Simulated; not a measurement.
# SiC/TaC: a contact from a semiconductor to a metal, part 3 of 5

Wanted: barrier heights, local density of states and T(E) for SiC/TaC. The semiconductor is SiC zinc blende(111), undoped, with its far face capped by hydrogen, and the metal is TaC rock salt(111), in direct contact. After relaxation the nearest pair at the metal is Ta–Si at 3.00 Å, at a slant. The common net has a side of 3.097 Å, which strains the semiconductor by +0.0 % and the metal by -2.2 %, against typed lattice constants near PBE's. The first steps treat the bulk crystals alone.

PBE DFT, plane waves, PAW files (the session's first sound run).

So far. Step 4 (Relaxation): The largest force component on a free atom ends at 0.011 eV/Å. At one or more of this run's solves the program warned of density in the dipole ramp over its bound, where dipole, forces and levels can be off.

**5. T(E) from the semiconductor into the metal, atomic planes in the barrier 6, gap between the electrodes 10.06 Å**

This step: PBE DFT, plane waves, PAW files; ballistic transmission by layer matching between semi-infinite leads.

System of this step: SiC/TaC. The cell holds 34 atoms: 16 C, 10 Si, 7 Ta and 1 H. Cell: a = 3.097 Å, b = 3.097 Å, c = 56.638 Å, α = 90.0°, β = 90.0°, γ = 120.0°. Regions: left electrode, 14 atoms (7 C and 7 Si); barrier, 6 atoms (3 C and 3 Si); right electrode, 13 atoms (7 Ta and 6 C). Vacuum lies along c.

The semiconductor is one lead and the metal the other. The lead's open channels mark its band edges against the Fermi level.

The input, input.yaml:

```yaml
crystal:
  lattice:
    - [3.097, 0.0, 0.0]
    - [-1.5485, 2.6820806755, 0.0]
    - [0.0, 0.0, 56.6377765284]
  atoms:
    - { symbol: C, position: [0.66666667, 0.33333333, 0.1430140888] }
    - { symbol: Si, position: [0.0, 0.0, 0.1541746493] }
    - { symbol: C, position: [0.0, 0.0, 0.1876604818] }
    - { symbol: Si, position: [0.33333333, 0.66666667, 0.1988210423] }
    - { symbol: C, position: [0.33333333, 0.66666667, 0.2323068748] }
    - { symbol: Si, position: [0.66666667, 0.33333333, 0.2434674354] }
    - { symbol: C, position: [0.66666667, 0.33333333, 0.2769532678] }
    - { symbol: Si, position: [0.0, 0.0, 0.2881138284] }
    - { symbol: C, position: [0.0, 0.0, 0.3215996609] }
    - { symbol: Si, position: [0.33333333, 0.66666667, 0.3327602214] }
    - { symbol: C, position: [0.33333333, 0.66666667, 0.3662460539] }
    - { symbol: Si, position: [0.66666667, 0.33333333, 0.3774066144] }
    - { symbol: C, position: [0.66666667, 0.33333333, 0.4108819484] }
    - { symbol: Si, position: [0.0, 0.0, 0.4220460832] }
    - { symbol: C, position: [0.0, 0.0, 0.4555327198] }
    - { symbol: Si, position: [0.33333333, 0.66666667, 0.4666899015] }
    - { symbol: C, position: [0.33333333, 0.66666667, 0.5001935055] }
    - { symbol: Si, position: [0.66666667, 0.33333333, 0.5113039541] }
    - { symbol: C, position: [0.66666667, 0.33333333, 0.5448718062] }
    - { symbol: Si, position: [0.0, 0.0, 0.5571905126] }
    - { symbol: Ta, position: [0.33333333, 0.66666667, 0.5997261824] }
    - { symbol: C, position: [0.66666667, 0.33333333, 0.6210531357] }
    - { symbol: Ta, position: [0.0, 0.0, 0.6446928594] }
    - { symbol: C, position: [0.33333333, 0.66666667, 0.6678643313] }
    - { symbol: Ta, position: [0.66666667, 0.33333333, 0.6910358031] }
    - { symbol: C, position: [0.0, 0.0, 0.7142072749] }
    - { symbol: Ta, position: [0.33333333, 0.66666667, 0.7373787467] }
    - { symbol: C, position: [0.66666667, 0.33333333, 0.7605502185] }
    - { symbol: Ta, position: [0.0, 0.0, 0.7837216903] }
    - { symbol: C, position: [0.33333333, 0.66666667, 0.8068931622] }
    - { symbol: Ta, position: [0.66666667, 0.33333333, 0.830064634] }
    - { symbol: C, position: [0.0, 0.0, 0.8532361058] }
    - { symbol: Ta, position: [0.33333333, 0.66666667, 0.8764075776] }
    - { symbol: H, position: [0.66666667, 0.33333333, 0.1235924224] }
kpoints:
  mp_grid: { grid: [12, 12, 1] }
scf:
  occupations: { method: fermi_dirac, width: 0.1 }
  max_iter: 150
hamiltonian:
  xc: pbe
efield:
  axis: 3
  dipole_correction: true
output:
  transmission:
    kmesh: [18, 18]
    e_range: [-2.5, 2.5]
    de: 0.05
    leads: [[5, 7], [26, 28]]
  dos: { projected: true, e_range: [-6, 5], de: 0.05 }
  write_potential: true
  write_density: true
  volumetric_format: npy
  elf: true
```

Launch:

```bash
$ dft run input.yaml --threads 4 --pin off --max-ram 10240MiB --backend cpu --events-out ev --progress --plain --runs-dir out
```

Numbers of over 12 decimals in the logs are rounded to 6 here.

Output:

```text
[...]
Crystal: 34 atoms, lattice volume = 470.456 Å³
Basis set: ecut = 420 eV, 9177 PW (Γ)
Bands: 132, of which v1, the nominal top of the filled ones, is band 98 counted from 1 (97 counted from 0)
Symmetry: 6 space group operations
[...]
k-points: 19 of 144 (time reversal used)
[...]
SCF iter   1: F=—  HF=-79924.278591 eV  |F-HF|=—  |Δ(HF+E_count)|=         —  Δρ=4.61e-3  dr2=5.05e0  ethr=1.77e-3  p=-0.099 e·Å  D=-3.82e-2 V/Å  ΔV_dip=2.16 eV  dr2_dipole=1.49e0  V_vac-E_F(+/−)=5.11/2.97 eV  ⟨swp⟩=10.2  Hψ=14016  notcnv=0  defer=150
[...]
SCF iter  17: F=-79924.203627 eV  HF=-79924.203627 eV  |F-HF|=7.32e-8  |Δ(HF+E_count)|=   6.53e-8  Δρ=2.65e-6  dr2=9.52e-8  ethr=5.10e-11  p=-0.063 e·Å  D=-2.44e-2 V/Å  ΔV_dip=1.38 eV  dr2_dipole=7.01e-9  V_vac-E_F(+/−)=4.82/3.46 eV  ⟨swp⟩=19.3  Hψ=12547  notcnv=0
[...]
SCF 1 converged in 17 iterations: F = -79924.203627 eV  dr2 = 9.52e-8
[...]
transmission: 174 of 1702 steps passed
transmission: 342 of 1702 steps passed
[...]
transmission: 1702 of 1702 steps passed
WARN: The output density's exchange-correlation potential varies sharply where the density is thin. Do not read a vacuum level from v_tot or v_xc, or from such a field of the output density. On a cell that repeats whose density bears no net charge and no dipole along the vacuum's axis use v_es (v_loc + v_h of the components); under efield.dipole_correction with no amplitude use v_es + v_field, which holds any externa [...]
SCF converged after 17 iterations
Free energy (F): -79924.203627 eV
[...]
Internal energy: -79924.000080 eV  (E = F + TS)
E sigma→0 (E₀):  -79924.101853 eV
Entropy (-TS):   -0.203547 eV (-5.987 meV/atom)
Fermi energy:    9.957809 eV
Dipole field:    D = -0.024465 V/Å  (p = -0.063608 e·Å, saw-weighted, corrected)
Work function:   Φ+ = 4.8173 eV (in doubt: plateau slope 1.4e-1 eV/Å)   Φ− = 3.4533 eV
[...]
--- Band table (eV; the first three rows and the last of 19) ---
  k-point 0: bands = [... 94 lower, 9.2564, 9.2947, 9.3343, 9.6031, 9.6031, 9.8848, 10.0976, 10.0976, ... 30 higher]
  k-point 1: bands = [... 94 lower, 9.1822, 9.1869, 9.2478, 9.4272, 9.6829, 9.8358, 10.1971, 10.3321, ... 30 higher]
  k-point 2: bands = [... 94 lower, 8.8869, 8.9796, 9.2818, 9.6725, 9.7160, 10.1128, 10.1284, 10.6259, ... 30 higher]
  k-point 18: bands = [... 94 lower, 9.3100, 9.5980, 10.7889, 10.8419, 10.8829, 10.9769, 11.1662, 11.2899, ... 30 higher]
--- Transmission ---
  basis      : 73 plane waves across, 46 finite elements along
  points     : 37, standing for a mesh of 18 x 18
  energies   : 101 from -2.500000 to 2.500000 eV about the Fermi level, 0.050000 eV apart; the leads are filled to 0.000000 eV, and channels, transmission and decay are at 0.000000 eV
  crystal 0  : C1Si1, at the sites [5, 7], period 2.5287 Å, over 24.02 Å; its Hamiltonian steps by up to 1.9 meV
    offset         : up to 0.0000 Å between an atom of the period and one for which it stands
    channels       : 0.000000e0 a spin
    conductance    : none, the energies end too early or step too widely for 300 K: set another output.transmission.e_range or a lower de, or, where they end at an eighth of basis.ecutwfc, a higher one
    slowest decay  : 0.1892 /Å at (0.0000, 0.0000)
  crystal 1  : Ta1C1, at the sites [26, 28], period 2.6248 Å, over 14.44 Å; its Hamiltonian steps by up to 13.1 meV
[...]
channels       : 1.203704e0 a spin
[...]
slowest decay  : 0.3050 /Å at (0.3333, 0.3333)
  junction   : crystal 0 to crystal 1, 19.48 to 41.64 Å
    transmission   : 0.000000e0 a spin
[...]
```

Elapsed: 3 min, on 4 threads of Arm Neoverse V1, shared host; peak memory 2.3 GiB; 12 min of CPU time.

In the SCF lines HF is the Harris–Foulkes energy and dr2 the Hartree energy of the density residual, in eV; the loop may stop once dr2 is under the threshold and the program's other checks hold. Hψ counts applications of the Hamiltonian.

Numbers from this step:

```
free energy                                         : -79924.2036 eV
Fermi energy                                        : 9.958 eV
level to which the leads are filled                 : 0 eV from the Fermi level
transmission at the Fermi level (a spin, zone mean) : 0
channels of the lower lead                          : 0
channels of the upper lead                          : 1.204
potential step in the lower lead                    : 1.9 meV
potential step in the upper lead                    : 13.1 meV
```

One spin. Transmission, zone mean against energy, zero at the Fermi level:

energy (eV), transmission, zone mean and a bar:
```
   -2.400      0.042 ######
   -2.200      0.032 #####
   -2.000      0.051 #######
   -1.800      0.108 ###############
   -1.600      0.158 ######################
   -1.450      0.213 ##############################
   -1.400      0.195 ###########################
   -1.200      0.151 #####################
   -1.000      0.056 ########
   -0.800      0.007 #
   -0.600      0.000 
   -0.400      0.000 
   -0.200      0.000 
    0.000      0.000 
    0.200      0.000 
    0.400      0.000 
    0.600      0.000 
    0.800      0.001 
    1.000      0.003 
    1.200      0.005 #
    1.400      0.006 #
    1.600      0.015 ##
    1.800      0.028 ####
    2.000      0.065 #########
    2.200      0.071 ##########
    2.400      0.125 ##################
```

One spin. Open channels, zone mean against energy, zero at the Fermi level:

| energy (eV) | lower lead | upper lead |
| --- | --- | --- |
| -2.50 | 1.61 | 0.481 |
| -2.35 | 1.56 | 0.426 |
| -2.25 | 1.50 | 0.352 |
| -2.10 | 1.35 | 0.278 |
| -1.95 | 1.30 | 0.389 |
| -1.80 | 1.08 | 0.361 |
| -1.70 | 0.972 | 0.451 |
| -1.55 | 0.75 | 0.627 |
| -1.40 | 0.583 | 0.664 |
| -1.30 | 0.472 | 0.719 |
| -1.15 | 0.380 | 0.824 |
| -1.00 | 0.269 | 0.861 |
| -0.90 | 0.157 | 0.861 |
| -0.75 | 0 | 0.972 |
| -0.60 | 0 | 1.02 |
| -0.45 | 0 | 1.06 |
| -0.35 | 0 | 1.07 |
| -0.20 | 0 | 1.13 |
| -0.05 | 0 | 1.20 |
| 0.00 | 0 | 1.20 |
| 0.05 | 0 | 1.24 |
| 0.20 | 0 | 1.33 |
| 0.35 | 0 | 1.37 |
| 0.45 | 0 | 1.37 |
| 0.60 | 0 | 1.46 |
| 0.75 | 0.0278 | 1.45 |
| 0.90 | 0.0648 | 1.64 |
| 1.00 | 0.0648 | 1.65 |
| 1.15 | 0.120 | 1.77 |
| 1.30 | 0.139 | 1.78 |
| 1.40 | 0.176 | 1.80 |
| 1.55 | 0.213 | 1.60 |
| 1.70 | 0.269 | 1.86 |
| 1.80 | 0.306 | 1.88 |
| 1.95 | 0.343 | 2.01 |
| 2.10 | 0.343 | 2.08 |
| 2.25 | 0.435 | 2.14 |
| 2.35 | 0.472 | 2.21 |
| 2.50 | 0.528 | 2.18 |

Projected DOS an atom over height of the atomic layer and energy from the Fermi level. Layers: H C Si C Si C Si C Si C Si C Si C Si C Si C Si C Si Ta C Ta C Ta C Ta C Ta C Ta C Ta; projections on atoms miss part of the total, and the computed bands can run out at the top of the range; a column is the mean of 3 neighbouring layers, the last of those left over.

Ten even steps from '_' (0.00 states/eV) to '@' (1.92 states/eV), each cell a mean:
```
..............--......--
..............--::==::::
__............==--++==##
____________..==--==--++
______________==--==--**
______________==::==::@@
______________--::--::**
______________::..::..==
______________::..::..--
____________..--..::..==
______________::....__@@
______________..__....##
__..__..__....::__....++
..::..::..::..........==
..--::--::::::....______
..--::--::--::..________
..--::--::--::..........
..--::--::--::::::::::--
..::..::::::::==----==--
......::..::..**%%####::
......::..::..--++++==..
..............::::..::..
```
Columns: height of the atomic layer (Å) from 7.94 to 49.6 (not evenly spaced); rows upwards: energy from the Fermi level (eV) from -6 to 5.

Electrostatic potential energy in the ca plane at fractional y = 0.333, with atoms of C and Si and Ta and H within 0.2 Å of it. With pseudopotentials it is smooth inside the atoms' cores, unlike the true potential.

Ten even steps from '0' (-44 eV) to '9' (14 eV), each cell a mean:
```
99999999999999999999878899999999999755689878
99999999999999999867313899999999998400277313
99999999999999999614101799999999997200166101
99999999999999999877414899999999998510378414
99999999999999999999888899999889999866789888
99999999999999999999988789998778999888999988
99999999999999999999987788988778999999999987
99999999999999999999988889998888999888999988
```
Columns run along c (16.0 Å, from fractional 0.01 to 0.29 of the cell; values clipped at the 3rd and 97th percentile), rows up along a (3.1 Å). Atoms in or near the plane, at fractional coordinates: C at (0.14, 0.67), Si at (0.24, 0.67), C at (0.28, 0.67), H at (0.12, 0.67).

Valence density in the ca plane at fractional y = 0.333, with atoms of C and Si and Ta and H within 0.2 Å of it. It is the smooth field of the valence electrons, not physical close to the nuclei.

Values in e/Å³, 5 rows by 16 columns, each cell a mean:
```
0.0 0.0 0.0 0.0 0.0 0.0 0.1 0.6 1.0 0.2 0.2 0.2 0.2 0.4 0.4 0.9
0.0 0.0 0.0 0.0 0.0 0.0 0.3 1.6 1.5 0.2 0.1 0.1 0.1 0.2 0.5 1.5
0.0 0.0 0.0 0.0 0.0 0.0 0.1 0.6 1.0 0.2 0.2 0.2 0.2 0.4 0.4 0.9
0.0 0.0 0.0 0.0 0.0 0.0 0.0 0.1 0.4 0.2 0.5 0.5 0.2 0.5 0.2 0.3
0.0 0.0 0.0 0.0 0.0 0.0 0.0 0.1 0.4 0.2 0.5 0.5 0.2 0.5 0.2 0.3
```
Columns run along c (16.0 Å, from fractional 0.00 to 0.28 of the cell), rows up along a (3.1 Å). Atoms in or near the plane, at fractional coordinates: C at (0.14, 0.67), Si at (0.24, 0.67), C at (0.28, 0.67), H at (0.12, 0.67).

ELF in the ca plane at fractional y = 0.333, with atoms of C and Si and Ta and H within 0.2 Å of it. It is the smooth field of the valence electrons, not physical close to the nuclei.

Ten even steps from '0' (0.00 × 1e-1) to '9' (9.95 × 1e-1), each cell a mean:
```
00000000000000136776688731134542125775356788
00000000000001379998646630001110013321488646
00000000000001589999503630000000012123498404
00000000000000379998657730001110013432388657
00000000000000025665688731135542125775345688
00000000000000000012466533468874245776212466
00000000000000000000234324578974345665200234
00000000000000000112467532467873235776312467
```
Columns run along c (16.0 Å, from fractional 0.01 to 0.29 of the cell), rows up along a (3.1 Å). Atoms in or near the plane, at fractional coordinates: C at (0.14, 0.67), Si at (0.24, 0.67), C at (0.28, 0.67), H at (0.12, 0.67).

The semiconductor's channels close between -0.80 and +0.65 eV. In the worse lead the potential repeats within 13 meV, which the program lets pass. At one or more of this run's solves the program warned of density in the dipole ramp over its bound, where dipole, forces and levels can be off.

(Continued in part 4 of 5.)

[Logs are printed without paths, hosts, clocks, repeated set-up lines and the standing remarks that a program may print on its own settings, such as how far it seeks lower states.]

[Hosts, paths, dates, database ids (printed as entryN), source tags and the programs' standing remarks are cut or masked in the printed files.]
